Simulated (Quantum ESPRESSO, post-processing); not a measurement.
# F-CC-F chair, 1 layer: a series in the share of short-range exact exchange, part 3 of 3

What law, if any, do the results for F-CC-F chair, 1 layer follow against the share of short-range exact exchange?

Quantum ESPRESSO 7.5; plane-wave DFT, PBE, SG15 norm-conserving pseudopotentials.

So far. Step 2 (Relaxing cell and ions of the reference):  The last row is no step: it is a fresh SCF in the final cell with a new plane-wave basis, -1 meV from the row before.

**7. Ground state, 0.4**

Level of this step: plane-wave DFT, screened hybrid with 0.4 exact exchange, SG15 norm-conserving pseudopotentials (Quantum ESPRESSO 7.5). input_dft overrides the functional of the files.

Contents of m6.scf.in:

```
&control
  prefix = 'm6.scf'
  outdir = './out'
  pseudo_dir = './pseudo'
  calculation = 'scf'
  tprnfor = .true.
/
&system
  ibrav = 0
  nat = 4
  ntyp = 2
  ecutwfc = 60
  ecutrho = 240
  occupations = 'fixed'
  nbnd = 14
  input_dft = 'hse'
  exx_fraction = 0.4
  nqx1 = 3
  nqx2 = 3
  nqx3 = 1
  ecutfock = 60
/
&electrons
  conv_thr = 1e-08
  mixing_beta = 0.6
  electron_maxstep = 120
/
ATOMIC_SPECIES
  F   18.9984  F_ONCV_PBE-1.2.upf
  C   12.0110  C_ONCV_PBE-1.2.upf
CELL_PARAMETERS angstrom
  2.60544620000000 0.00000000000000 0.00000000000000
  -1.30272310000000 2.25638259700000 0.00000000000000
  0.00000000000000 0.00000000000000 18.16666666700000
ATOMIC_POSITIONS crystal
  F   0.666666666700 0.333333333300 0.410582410800
  C   0.666666666700 0.333333333300 0.486538502600
  C   0.333333333300 0.666666666700 0.513461497400
  F   0.333333333300 0.666666666700 0.589417589200
K_POINTS automatic
  9 9 1 0 0 0
```

On the command line:

```bash
> OMP_NUM_THREADS=1 mpirun -n 4 pw.x -nk 4 -in m6.scf.in > m6.scf.out
```

The log of the run:

```text
[banner, memory and clock lines left out]
Program PWSCF v.7.5 starts
[...]
Message from routine setup:
[...]
number of electrons       =        22.00
     number of Kohn-Sham states=           14
     kinetic-energy cutoff     =      60.0000  Ry
     charge density cutoff     =     240.0000  Ry
[...]
number of k points=    12
[...]
Dense  grid:    45133 G-vectors     FFT dimensions: (  25,  25, 180)
[...]
negative rho (up, down):  1.486E-04 0.000E+00
     Starting wfcs are random
[...]
negative rho (up, down):  3.698E-05 0.000E+00
[...]
estimated scf accuracy    <       0.17665854 Ry
[...]
negative rho (up, down):  1.180E-05 0.000E+00
[...]
estimated scf accuracy    <       0.03028228 Ry
[...]
negative rho (up, down):  5.833E-07 0.000E+00
[...]
estimated scf accuracy    <       0.00725187 Ry
[...]
estimated scf accuracy    <       0.00010441 Ry
[...]
estimated scf accuracy    <       0.00001152 Ry
[...]
estimated scf accuracy    <       0.00000017 Ry
[...]
estimated scf accuracy    <       0.00000006 Ry
[...]
highest occupied, lowest unoccupied level (ev):    -3.8234   -0.6526
!    total energy              =    -118.23604958 Ry
     estimated scf accuracy    <          1.8E-09 Ry
     convergence has been achieved in   8 iterations
[...]
estimated scf accuracy    <       0.00520510 Ry
[...]
estimated scf accuracy    <       0.00139528 Ry
[...]
estimated scf accuracy    <       0.00003640 Ry
[...]
estimated scf accuracy    <       0.00000253 Ry
[...]
estimated scf accuracy    <       0.00000003 Ry
[...]
highest occupied, lowest unoccupied level (ev):    -5.6782    0.2810
!    total energy              =    -118.21669164 Ry
     estimated scf accuracy    <          7.6E-09 Ry
     convergence has been achieved in   6 iterations
[...]
estimated scf accuracy    <       0.00006055 Ry
[...]
estimated scf accuracy    <       0.00001586 Ry
[...]
estimated scf accuracy    <       0.00000058 Ry
[...]
estimated scf accuracy    <       0.00000004 Ry
[...]
highest occupied, lowest unoccupied level (ev):    -5.7216    0.3274
!    total energy              =    -118.21831638 Ry
     estimated scf accuracy    <          4.8E-10 Ry
     convergence has been achieved in   5 iterations
[...]
estimated scf accuracy    <       0.00000113 Ry
[...]
estimated scf accuracy    <       0.00000025 Ry
[...]
estimated scf accuracy    <       0.00000001 Ry
[...]
highest occupied, lowest unoccupied level (ev):    -5.7282    0.3346
!    total energy              =    -118.21835221 Ry
     estimated scf accuracy    <          4.1E-10 Ry
     convergence has been achieved in   4 iterations
[...]
estimated scf accuracy    <       0.00000003 Ry
[...]
highest occupied, lowest unoccupied level (ev):    -5.7296    0.3356
!    total energy              =    -118.21835360 Ry
     estimated scf accuracy    <          4.0E-09 Ry
     convergence has been achieved in   2 iterations
[...]
highest occupied, lowest unoccupied level (ev):    -5.7293    0.3362
!    total energy              =    -118.21835369 Ry
     estimated scf accuracy    <          6.6E-09 Ry
     convergence has been achieved in   1 iterations
[...]
highest occupied, lowest unoccupied level (ev):    -5.7299    0.3358
!    total energy              =    -118.21835369 Ry
     estimated scf accuracy    <          9.8E-09 Ry
     convergence has been achieved in   1 iterations
[...]
!!   total energy              =    -118.21835370 Ry
[...]
Total force =     0.095461     Total SCF correction =     0.000403
[...]
```

Run time: 24 s. Hardware: 4 MPI ranks of Arm Neoverse V2, shared host; peak memory 1.6 GiB.

Numbers from this step:

- free energy: -1608.4426 eV
- valence top, on the run's zero: -5.730 eV
- conduction bottom, on the run's zero: 0.3358 eV
- gap by band count: 6.066 eV

**8. The series side by side**

The series in one table:

```
the share of short-range exact exchange (0.25 is HSE06, 0 is PBE)  gap on the mesh (eV)  vacuum level over the valence top (eV)
                                                                0                 3.171                                   7.839
                                                              0.1                 3.893                                   8.325
                                                             0.15                 4.255                                   8.567
                                                              0.2                 4.617                                   8.808
                                                             0.25                 4.979                                   9.049
                                                              0.3                 5.341                                   9.289
                                                              0.4                 6.066                                   9.768
```

**9. A check by hand**

A line through all members has gap = 3.170 + 7.237 α eV and misses single members by up to 0.001 eV; a gap of 3.67 eV, 0.5 above the first member's, would need α = (3.67 − 3.170)/7.237 = 0.07.

**10. Outcome**

```
gap at a share of 0.25 (HSE06)                     : 4.98 eV
gap on the mesh, at 0 and at 0.4                   : 3.17, 6.07 eV
vacuum level over the valence top, at 0 and at 0.4 : 7.84, 9.77 eV
```

The series holds 7 members; gap at a share of 0.25 (HSE06): 4.98 eV. From 0 to 0.4 the gap on the mesh rises from 3.17 to 6.07 eV. From 0 to 0.4 the vacuum level over the valence top rises from 7.84 to 9.77 eV. The valence top sinks by 4.82 eV and the gap opens by 7.24 eV per unit share, so the valence top carries 67 % of the opening. Gaps are those of the mesh; no spin-orbit coupling; the q mesh was not tested; the geometry stays that of PBE.

[Logs are printed without paths, hosts, clocks, repeated set-up lines and the standing remarks that a program may print on its own settings, such as how far it seeks lower states.]

[Hosts, paths, dates, database ids (printed as entryN), source tags and the programs' standing remarks are cut or masked in the printed files.]

[Maps of the electrostatic potential energy from the unnamed code leave out the sawtooth potential of an applied field or a dipole correction, so their vacuum need not be flat; planar profiles and work functions include it.]
